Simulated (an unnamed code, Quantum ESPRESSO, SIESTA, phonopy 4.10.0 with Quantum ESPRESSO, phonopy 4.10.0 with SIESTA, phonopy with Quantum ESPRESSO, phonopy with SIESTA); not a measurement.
# KNa (Pm-3m): what a setting does to phonons from forces

Wanted: convergence of finite-displacement phonons of KNa (Pm-3m).

Method: DFT PBE, plane waves, GBRV ultrasoft pseudopotentials (first level), in Quantum ESPRESSO 7.5.

The structure was built from a prototype and need not be the compound's stable phase.

## (1) The starting structure

It takes space group Pm-3m (No. 221, cubic). The conventional cell has a = 4.696 Å, b = 4.696 Å, c = 4.696 Å, α = 90.00°, β = 90.00°, γ = 90.00°. Nearest to K lie 8 Na at 4.07 Å. Nearest to Na lie 8 K at 4.07 Å. Farther neighbours are not listed.

## (2) A first look

A cheap run with smearing and empty bands tells whether the crystal has a gap, which sets the smearing width and the k meshes later on.

This step: DFT PBE, scalar-relativistic, plane waves, PAW; PAW set soft_1 (unnamed code).

input.yaml reads:

```yaml
crystal:
  lattice:
    - [4.69587687, 0.0, 0.0]
    - [0.0, 4.69587687, 0.0]
    - [0.0, 0.0, 4.69587687]
  atoms:
    - { symbol: K, position: [0.0, 0.0, 0.0] }
    - { symbol: Na, position: [0.5, 0.5, 0.5] }
kpoints:
  mp_grid: { grid: [4, 4, 4] }
hamiltonian:
  xc: pbe
  pseudopotentials: { kind: paw, paw: { folder: soft_1 } }
scf:
  occupations: { method: gaussian, width: 0.1 }
output:
  forces: true
  stress: true
  eigenvalues: true
```

Started as:

```
dft run input.yaml --threads 2 --pin off --max-ram 5120MiB --backend cpu --events-out ev --progress --plain --runs-dir out
```

Numbers of over 12 decimals in the logs are rounded to 6 here.

Output:

```text
Engine: dft, aarch64-unknown-linux-gnu
Pseudopotentials: kind: paw
Pseudopotential: K, paw, valence charge 9, recommended cutoff 420 eV (normal), soft_1/K.paw
Pseudopotential: Na, paw, valence charge 9, recommended cutoff 420 eV (normal), soft_1/Na.paw
Functional definition: PBE
  parameter kappa = 0.804
  parameter beta = 0.066725
  exchange = pbe_x(kappa = kappa, mu = beta*pi^2/3)
  correlation = pbe_c(beta = beta)
Crystal: 2 atoms, lattice volume = 103.550 Å³
Basis set: ecut = 420 eV, 2007 PW (Γ), exchange–correlation on 64×64×64 points (8 copies of the dense FFT grid, shifted against one another)
Bands: 13, of which v1, the nominal top of the filled ones, is band 9 counted from 1 (8 counted from 0)
Symmetry: 48 space group operations
Space group: Pm-3m (ITA 221), of the structure as read, at distance tolerance 4.7e-5 Å
k-points: 10 of 64
Non-local potential: K, projectors of the file, l = 0: 3, l = 1: 2, l = 2: 2
[...]
E_aug_tail   = 0.000007  (compensation charges beyond the density's cutoff)
  E_ewald      = -903.920079
  E_smearing   = -0.015056  (= −TS)
  E_closure    = -0.000000  (closes the sum)
  Σ components = -3024.137700   (vs F -3024.137700, Δ=0.00e0)
--- Forces (eV/Å), atoms counted from 1 ---
  atom   1  K     -0.00000000    -0.00000000     0.00000000
  atom   2  Na     0.00000000     0.00000000     0.00000000
  max |Σ_I F_I| component: 6.08e-29 eV/Å
--- Stress (GPa, compression-positive) ---
        0.289592       0.000000       0.000000
        0.000000       0.289592       0.000000
        0.000000       0.000000       0.289592
  P = ⅓ Tr σ = 0.2896 GPa (2.896 kbar)
--- Band table (eV; the first three rows and the last of 10) ---
  k-point 0: bands = [... 5 lower, -13.3762, -13.3762, -13.3762, -0.7024, 4.4370, 4.4370, 6.0978, 6.0978]
  k-point 1: bands = [... 5 lower, -13.3958, -13.3746, -13.3746, -0.2345, 3.0397, 4.7714, 5.9384, 5.9384]
  k-point 2: bands = [... 5 lower, -13.4151, -13.3730, -13.3730, 0.9994, 1.1921, 5.3335, 5.7871, 5.7871]
  k-point 9: bands = [... 5 lower, -13.4059, -13.4059, -13.4059, 3.2841, 3.2841, 3.2841, 4.5333, 4.7759]
[key lines of the parts left out:]
SCF converged after 6 iterations
Free energy (F): -3024.137700 eV
Fermi energy:    1.738927 eV
```

Run time: 0.56 s. Hardware: 2 threads of Arm Neoverse V1, shared host; peak memory 0.28 GiB.

Worked out from the results:

```yaml
pressure: 0.2896 GPa
volume_per_atom: 51.77 Å³
gap_on_the_k_mesh: 0 eV
```

No gap opens on this mesh, so smearing is kept; the start stands at 0.29 GPa.

## (3) Relaxing the cell, Quantum ESPRESSO PBE

A level has its own equilibrium cell, which is sought here; levels that aren't relaxed below take the first one's cell. Plane waves with GBRV ultrasoft potentials: the basis doesn't move with the atoms and converges with the cutoff.

This step: DFT PBE, plane waves, GBRV ultrasoft pseudopotentials (Quantum ESPRESSO 7.5).

relax.py reads:

```python
import os
import numpy as np
from ase.io import read, write
from ase.calculators.espresso import Espresso, EspressoProfile
from ase.constraints import FixSymmetry
from ase.optimize import BFGS
from ase.filters import FrechetCellFilter

def calculator(label):
    return Espresso(profile=EspressoProfile(command='mpirun -n 2 pw.x -nk 2', pseudo_dir=os.path.abspath('pseudo')), directory=label,
                    pseudopotentials={'K': 'K.upf', 'Na': 'Na.upf'}, kpts=(10, 10, 10),
                    input_data=dict(ecutwfc=61.0, ecutrho=366.0, occupations='smearing', smearing='fd', degauss=0.00735, conv_thr=1e-10,
                                    mixing_beta=0.7, electron_maxstep=200, tprnfor=True, tstress=True))

atoms = read('POSCAR')
atoms.set_constraint(FixSymmetry(atoms, symprec=1e-3))
atoms.calc = calculator('relax')
opt = BFGS(FrechetCellFilter(atoms), trajectory='relax.traj')
if not opt.run(fmax=0.002, steps=80):
    raise RuntimeError('relaxation not converged')
print('cell', atoms.cell.cellpar().round(4), 'volume per atom', round(atoms.get_volume() / len(atoms), 4))
```

POSCAR reads:

```
K  Na
 1.0000000000000000
     4.6958768700000002    0.0000000000000000    0.0000000000000000
     0.0000000000000000    4.6958768700000002    0.0000000000000000
     0.0000000000000000    0.0000000000000000    4.6958768700000002
 K   Na 
   1   1
Direct
  0.0000000000000000  0.0000000000000000  0.0000000000000000
  0.5000000000000000  0.5000000000000000  0.5000000000000000
```

Started as:

```
python relax.py
```

Output:

```text
[clock times left out]
Step          Energy          fmax
BFGS:    0    -2072.621134        0.066885
BFGS:    1    -2072.621373        0.064363
BFGS:    2    -2072.624879        0.000395
cell [ 4.7557  4.7557  4.7557 90.     90.     90.    ] volume per atom 53.7806
```

Step by step:

```tsv
step	energy less that of the first step (eV)	volume (Å³)
1	0.0000	103.55
2	-0.0002	103.70
3	-0.0037	107.56
```

```tsv
conventional cell, symmetrised	before	after	change
a (Å)	4.696	4.756	+1.3 %
b (Å)	4.696	4.756	+1.3 %
c (Å)	4.696	4.756	+1.3 %
volume (Å³/atom)	51.77	53.78	+3.9 %
```

The relaxed structure:

```
K Na
1.0
     4.75574    0.00000    0.00000
     0.00000    4.75574    0.00000
     0.00000    0.00000    4.75574
K Na
1 1
Direct
  0.00000 0.00000 0.00000
  0.50000 0.50000 0.50000
```

Numbers from this step:

```
volume per atom : 53.78 Å³
```

The cutoff is raised for this step, since the stress converges more slowly than the forces and a low one would shrink the cell.

## (4) Displaced cells, Quantum ESPRESSO PBE (own cell)

At the zone centre all cells move alike, so single atoms of the unit cell are moved, by 0.02 Å along the few directions that symmetry leaves unlike. A plane-wave run of another program serves as the yardstick of the series.

forces.py reads:

```python
import os
import numpy as np
from ase.io import read, write
from ase.calculators.espresso import Espresso, EspressoProfile
from glob import glob

def calculator(label):
    return Espresso(profile=EspressoProfile(command='mpirun -n 2 pw.x -nk 2', pseudo_dir=os.path.abspath('pseudo')), directory=label,
                    pseudopotentials={'K': 'K.upf', 'Na': 'Na.upf'}, kpts=(10, 10, 10),
                    input_data=dict(ecutwfc=45.0, ecutrho=270.0, occupations='smearing', smearing='fd', degauss=0.00735, conv_thr=1e-10,
                                    mixing_beta=0.7, electron_maxstep=200, tprnfor=True, tstress=False))

forces = []
for name in sorted(glob('POSCAR-*')):
    atoms = read(name, format='vasp')
    atoms.calc = calculator(name.replace('POSCAR', 'disp'))
    forces.append(atoms.get_forces())
    print(name, 'energy', round(atoms.get_potential_energy(), 6), 'eV  largest force', round(float(abs(forces[-1]).max()), 5), 'eV/A', flush=True)
np.save('forces.npy', np.array(forces))
```

POSCAR reads:

```
K  Na
 1.0000000000000000
     4.7557446999999993    0.0000000000000000    0.0000000000000000
     0.0000000000000000    4.7557446999999993    0.0000000000000000
     0.0000000000000000    0.0000000000000000    4.7557446999999993
 K   Na 
   1   1
Direct
  0.0000000000000000  0.0000000000000000  0.0000000000000000
  0.5000000000000000  0.5000000000000000  0.5000000000000000
```

displace.py reads:

```python
import phonopy
from phonopy.interface.calculator import read_crystal_structure, write_supercells_with_displacements

cell, info = read_crystal_structure('POSCAR', interface_mode='vasp')
ph = phonopy.Phonopy(cell, supercell_matrix=[1, 1, 1], primitive_matrix='P')
ph.generate_displacements(distance=0.02)
write_supercells_with_displacements('vasp', ph.supercell, ph.supercells_with_displacements)
ph.save('phonopy_disp.yaml')
print(len(ph.supercells_with_displacements), 'displaced supercells of', len(ph.supercell), 'atoms')
```

Started as:

```
python displace.py
python forces.py
```

Output:

```text
POSCAR-001 energy -2072.615084 eV  largest force 0.00973 eV/A
POSCAR-002 energy -2072.615084 eV  largest force 0.00973 eV/A
```

The largest force component is 0.0097 eV/Å. The forces are taken at 45 Ry, well under the cutoff of the relaxation, so they carry a larger basis error.

## (5) From forces to phonons, Quantum ESPRESSO PBE (own cell)

Forces over shifts give the constants, symmetry fills in the rest, and the drift of the forces is removed so that the acoustic modes vanish at Γ.

phonons.py reads:

```python
import numpy as np
import phonopy

ph = phonopy.load('phonopy_disp.yaml', produce_fc=False, is_nac=False)
f = np.load('forces.npy')
ph.forces = f - f.mean(axis=1, keepdims=True)
ph.produce_force_constants()
ph.symmetrize_force_constants()
ph.run_qpoints([[0, 0, 0]])
print('THz', np.round(ph.qpoints.frequencies[0], 3))
ph.set_irreps([0, 0, 0], degeneracy_tolerance=0.05)
ph.show_irreps()
```

Started as:

```
python phonons.py
```

Output:

```text
THz [0.    0.    0.    2.866 2.866 2.866]

-------------------------------
  Irreducible representations
-------------------------------
q-point: [0. 0. 0.]
Point group: m-3m
Point group at q-point: m-3m

Original rotation matrices:

     1         2         3         4         5         6
 --------  --------  --------  --------  --------  --------
  1  0  0  -1  0  0   0 -1  0   0  1  0  -1  0  0   1  0  0
  0  1  0   0 -1  0   1  0  0  -1  0  0   0 -1  0   0  1  0
  0  0  1   0  0 -1   0  0  1   0  0 -1   0  0  1   0  0 -1

     7         8         9        10        11        12
 --------  --------  --------  --------  --------  --------
  0  1  0   0 -1  0   1  0  0  -1  0  0   0 -1  0   0  1  0
 -1  0  0   1  0  0   0 -1  0   0  1  0  -1  0  0   1  0  0
  0  0  1   0  0 -1   0  0 -1   0  0  1   0  0 -1   0  0  1

    13        14        15        16        17        18
 --------  --------  --------  --------  --------  --------
 -1  0  0   1  0  0   0  1  0   0 -1  0   0  0  1   0  0 -1
  0  1  0   0 -1  0   1  0  0  -1  0  0   1  0  0  -1  0  0
  0  0 -1   0  0  1   0  0 -1   0  0  1   0  1  0   0 -1  0

    19        20        21        22        23        24
 --------  --------  --------  --------  --------  --------
  0  0  1   0  0 -1   0  0  1   0  0 -1   0  0  1   0  0 -1
  0 -1  0   0  1  0  -1  0  0   1  0  0   0  1  0   0 -1  0
  1  0  0  -1  0  0   0 -1  0   0  1  0  -1  0  0   1  0  0

    25        26        27        28        29        30
 --------  --------  --------  --------  --------  --------
  0  0 -1   0  0  1   0  0 -1   0  0  1   0  0 -1   0  0  1
  1  0  0  -1  0  0   0 -1  0   0  1  0  -1  0  0   1  0  0
  0 -1  0   0  1  0  -1  0  0   1  0  0   0  1  0   0 -1  0

    31        32        33        34        35        36
 --------  --------  --------  --------  --------  --------
  0  0 -1   0  0  1   0  1  0   0 -1  0   1  0  0  -1  0  0
[...]
37        38        39        40        41        42
 --------  --------  --------  --------  --------  --------
[...]
43        44        45        46        47        48
 --------  --------  --------  --------  --------  --------
[...]
Transformation matrix:

 1.000  0.000  0.000
 0.000  1.000  0.000
 0.000  0.000  1.000

Rotation matrices after transformation matrix:

     E         i        C4        S4       C4^2       sgh
 --------  --------  --------  --------  --------  --------
[...]
C4        S4       C4^2       sgh       C2        sgd
 --------  --------  --------  --------  --------  --------
[...]
C4^2       sgh       C2        sgd       C3        S6
 --------  --------  --------  --------  --------  --------
[...]
C2        sgd       C3        S6        C4        S4
 --------  --------  --------  --------  --------  --------
[...]
C3        S6        C2        sgd       C3        S6
 --------  --------  --------  --------  --------  --------
[...]
C4        S4        C3        S6        C4        S4
 --------  --------  --------  --------  --------  --------
[...]
0  1  0   0 -1  0   0  0  1   0  0 -1   0  0  1   0  0 -1
  1  0  0  -1  0  0   1  0  0  -1  0  0   0 -1  0   0  1  0

    C3        S6        C2        sgd       C3        S6
 --------  --------  --------  --------  --------  --------
  0 -1  0   0  1  0  -1  0  0   1  0  0   0 -1  0   0  1  0
  0  0  1   0  0 -1   0  0  1   0  0 -1   0  0 -1   0  0  1
 -1  0  0   1  0  0   0  1  0   0 -1  0   1  0  0  -1  0  0

    C2        sgd       C3        S6        C4        S4
 --------  --------  --------  --------  --------  --------
 -1  0  0   1  0  0   0  1  0   0 -1  0   1  0  0  -1  0  0
  0  0 -1   0  0  1   0  0 -1   0  0  1   0  0 -1   0  0  1
  0 -1  0   0  1  0  -1  0  0   1  0  0   0  1  0   0 -1  0

Character table:

  1 (  -0.000): T1u
    ( 3,   0.0) ( 3, 180.0) ( 1,   0.0) ( 1, 180.0) ( 1, 180.0) ( 1,   0.0)
    ( 1,   0.0) ( 1, 180.0) ( 1, 180.0) ( 1,   0.0) ( 1, 180.0) ( 1,   0.0)
    ( 1, 180.0) ( 1,   0.0) ( 1, 180.0) ( 1,   0.0) ( 0,   0.0) ( 0,   0.0)
    ( 1, 180.0) ( 1,   0.0) ( 0,   0.0) ( 0,   0.0) ( 1,   0.0) ( 1, 180.0)
    ( 0,   0.0) ( 0,   0.0) ( 1, 180.0) ( 1,   0.0) ( 0,   0.0) ( 0,   0.0)
    ( 1,   0.0) ( 1, 180.0) ( 0,   0.0) ( 0,   0.0) ( 1,   0.0) ( 1, 180.0)
    ( 0,   0.0) ( 0,   0.0) ( 1, 180.0) ( 1,   0.0) ( 0,   0.0) ( 0,   0.0)
    ( 1, 180.0) ( 1,   0.0) ( 0,   0.0) ( 0,   0.0) ( 1,   0.0) ( 1, 180.0)

  4 (   2.866): T1u
    ( 3,   0.0) ( 3, 180.0) ( 1,   0.0) ( 1, 180.0) ( 1, 180.0) ( 1,   0.0)
    ( 1,   0.0) ( 1, 180.0) ( 1, 180.0) ( 1,   0.0) ( 1, 180.0) ( 1,   0.0)
    ( 1, 180.0) ( 1,   0.0) ( 1, 180.0) ( 1,   0.0) ( 0,   0.0) ( 0,   0.0)
    ( 1, 180.0) ( 1,   0.0) ( 0,   0.0) ( 0,   0.0) ( 1,   0.0) ( 1, 180.0)
    ( 0,   0.0) ( 0,   0.0) ( 1, 180.0) ( 1,   0.0) ( 0,   0.0) ( 0,   0.0)
    ( 1,   0.0) ( 1, 180.0) ( 0,   0.0) ( 0,   0.0) ( 1,   0.0) ( 1, 180.0)
    ( 0,   0.0) ( 0,   0.0) ( 1, 180.0) ( 1,   0.0) ( 0,   0.0) ( 0,   0.0)
    ( 1, 180.0) ( 1,   0.0) ( 0,   0.0) ( 0,   0.0) ( 1,   0.0) ( 1, 180.0)
```

Numbers from this step:

- highest optical zone-centre mode (no LO-TO term): 95.59 cm⁻¹
- lowest optical zone-centre mode: 95.59 cm⁻¹

No LO-TO term; unit eigenvectors of the mass-weighted matrix. Modes at Γ, with each element's share of the kinetic energy:

```tsv
mode	frequency (cm⁻¹)	symmetry	K %	Na %
1	0.0	T1u	63	37
2	0.0	T1u	63	37
3	0.0	T1u	63	37
4	95.6	T1u	37	63
5	95.6	T1u	37	63
6	95.6	T1u	37	63
```

Displacements in mode 4 (95.6 cm⁻¹), the largest set to 1:
```
K1   0.00  0.00 -0.59
Na2  0.00  0.00  1.00
```

The lowest optical mode at Γ lies at 96 cm⁻¹.

## (6) Displaced cells, basis TZP

Each added shell lets the density follow the moving atom better, at a higher cost. Strictly confined atomic orbitals (TZP) keep the basis small; forces then carry an error of the basis and a ripple from the real-space grid.

This step: DFT PBE, numerical atomic orbitals (TZP), PseudoDojo norm-conserving pseudopotentials converted to PSML (SIESTA 5.4.2).

forces.py reads:

```python
import os
import numpy as np
from ase.io import read, write
from ase.units import Rydberg
from ase.calculators.siesta import Siesta
from ase.calculators.siesta.parameters import Species
from glob import glob

def calculator(label):
    return Siesta(label='siesta', directory=label, command='mpirun -n 2 siesta < PREFIX.fdf > PREFIX.out', xc='PBE', basis_set='TZP',
                  energy_shift=0.02 * Rydberg, mesh_cutoff=800 * Rydberg, spin='non-polarized', pseudo_path=os.path.abspath('pseudo'), symlink_pseudos=True,
                  species=[Species(symbol=e, basis_set='TZP', pseudopotential=e + '.psml') for e in ['K', 'Na']],
                  fdf_arguments={'kgrid.MonkhorstPack': ['10 0 0 0.0', '0 10 0 0.0', '0 0 10 0.0'], 'SCF.DM.Tolerance': 1e-6, 'MaxSCFIterations': 200, 'SCF.MustConverge': True,
                                 'ElectronicTemperature': '0.1 eV', 'SCF.Mixer.Weight': 0.2, 'SCF.Mixer.History': 8, 'Diag.ParallelOverK': True,
                                 'Grid.CellSampling': ['0.5 0.5 0.0', '0.5 0.0 0.5', '0.0 0.5 0.5']})

forces = []
for name in sorted(glob('POSCAR-*')):
    atoms = read(name, format='vasp')
    atoms.calc = calculator(name.replace('POSCAR', 'disp'))
    forces.append(atoms.get_forces())
    print(name, 'energy', round(atoms.get_potential_energy(), 6), 'eV  largest force', round(float(abs(forces[-1]).max()), 5), 'eV/A', flush=True)
np.save('forces.npy', np.array(forces))
```

POSCAR is that of step 4.

displace.py is that of step 4.

Started as:

```
python displace.py
python forces.py
```

Output:

```text
POSCAR-001 energy -2058.923929 eV  largest force 0.01411 eV/A
POSCAR-002 energy -2058.92392 eV  largest force 0.01448 eV/A
```

The largest force component is 0.014 eV/Å.

## (7) From forces to phonons, basis TZP

phonons.py is that of step 5.

Started as:

```
python phonons.py
```

Output:

```text
THz [0.    0.    0.    3.462 3.462 3.462]

-------------------------------
  Irreducible representations
-------------------------------
q-point: [0. 0. 0.]
Point group: m-3m
Point group at q-point: m-3m

Original rotation matrices:

     1         2         3         4         5         6
 --------  --------  --------  --------  --------  --------
  1  0  0  -1  0  0   0 -1  0   0  1  0  -1  0  0   1  0  0
  0  1  0   0 -1  0   1  0  0  -1  0  0   0 -1  0   0  1  0
  0  0  1   0  0 -1   0  0  1   0  0 -1   0  0  1   0  0 -1

     7         8         9        10        11        12
 --------  --------  --------  --------  --------  --------
[...]
13        14        15        16        17        18
 --------  --------  --------  --------  --------  --------
[...]
37        38        39        40        41        42
[...]
43        44        45        46        47        48
[...]
Transformation matrix:

 1.000  0.000  0.000
 0.000  1.000  0.000
 0.000  0.000  1.000

Rotation matrices after transformation matrix:

[...]
C4        S4       C4^2       sgh       C2        sgd
[...]
C4^2       sgh       C2        sgd       C3        S6
[...]
C2        sgd       C3        S6        C4        S4
[...]
C3        S6        C2        sgd       C3        S6
[...]
C4        S4        C3        S6        C4        S4
[...]
C3        S6        C2        sgd       C3        S6
 --------  --------  --------  --------  --------  --------
[...]
C2        sgd       C3        S6        C4        S4
 --------  --------  --------  --------  --------  --------
[...]
0  0 -1   0  0  1   0  0 -1   0  0  1   0  0 -1   0  0  1
  0 -1  0   0  1  0  -1  0  0   1  0  0   0  1  0   0 -1  0

Character table:

  1 (  -0.000): T1u
    ( 3,   0.0) ( 3, 180.0) ( 1,   0.0) ( 1, 180.0) ( 1, 180.0) ( 1,   0.0)
    ( 1,   0.0) ( 1, 180.0) ( 1, 180.0) ( 1,   0.0) ( 1, 180.0) ( 1,   0.0)
    ( 1, 180.0) ( 1,   0.0) ( 1, 180.0) ( 1,   0.0) ( 0,   0.0) ( 0,   0.0)
[...]
4 (   3.462): T1u
[...]
( 0,   0.0) ( 0,   0.0) ( 1, 180.0) ( 1,   0.0) ( 0,   0.0) ( 0,   0.0)
    ( 1, 180.0) ( 1,   0.0) ( 0,   0.0) ( 0,   0.0) ( 1,   0.0) ( 1, 180.0)
```

The highest optical mode goes from 96 cm⁻¹ in the first run to 115 cm⁻¹ in the same cell.

## (8) Side by side: Quantum ESPRESSO PBE GBRV ultrasoft 45 (own cell) and SIESTA PBE TZP

Both runs label their modes, so like is set beside like.

Worked out from the results:

```yaml
root_mean_square_difference: 19.89 cm⁻¹
largest_difference: 19.89 cm⁻¹
```

Optical modes, paired by symmetry label. Frequencies side by side, by row:

```tsv
q (reciprocal lattice)	mode	Quantum ESPRESSO PBE GBRV ultrasoft 45 (own cell) (cm⁻¹)	SIESTA PBE TZP (cm⁻¹)
0 0 0	4	95.59	115.5
0 0 0	5	95.59	115.5
0 0 0	6	95.59	115.5
```

The largest difference on the solved modes is 19.9 cm⁻¹, 21 % of the first level's highest frequency, on a mode that goes from 96 to 115 cm⁻¹.

(Continued in part 2 of 2.)

[Host names and launcher messages were left out of these logs when they were recorded.]

[Logs are printed without paths, hosts, clocks, repeated set-up lines and the standing remarks that a program may print on its own settings, such as how far it seeks lower states.]

[Hosts, paths, dates, database ids (printed as entryN), source tags and the programs' standing remarks are cut or masked in the printed files.]
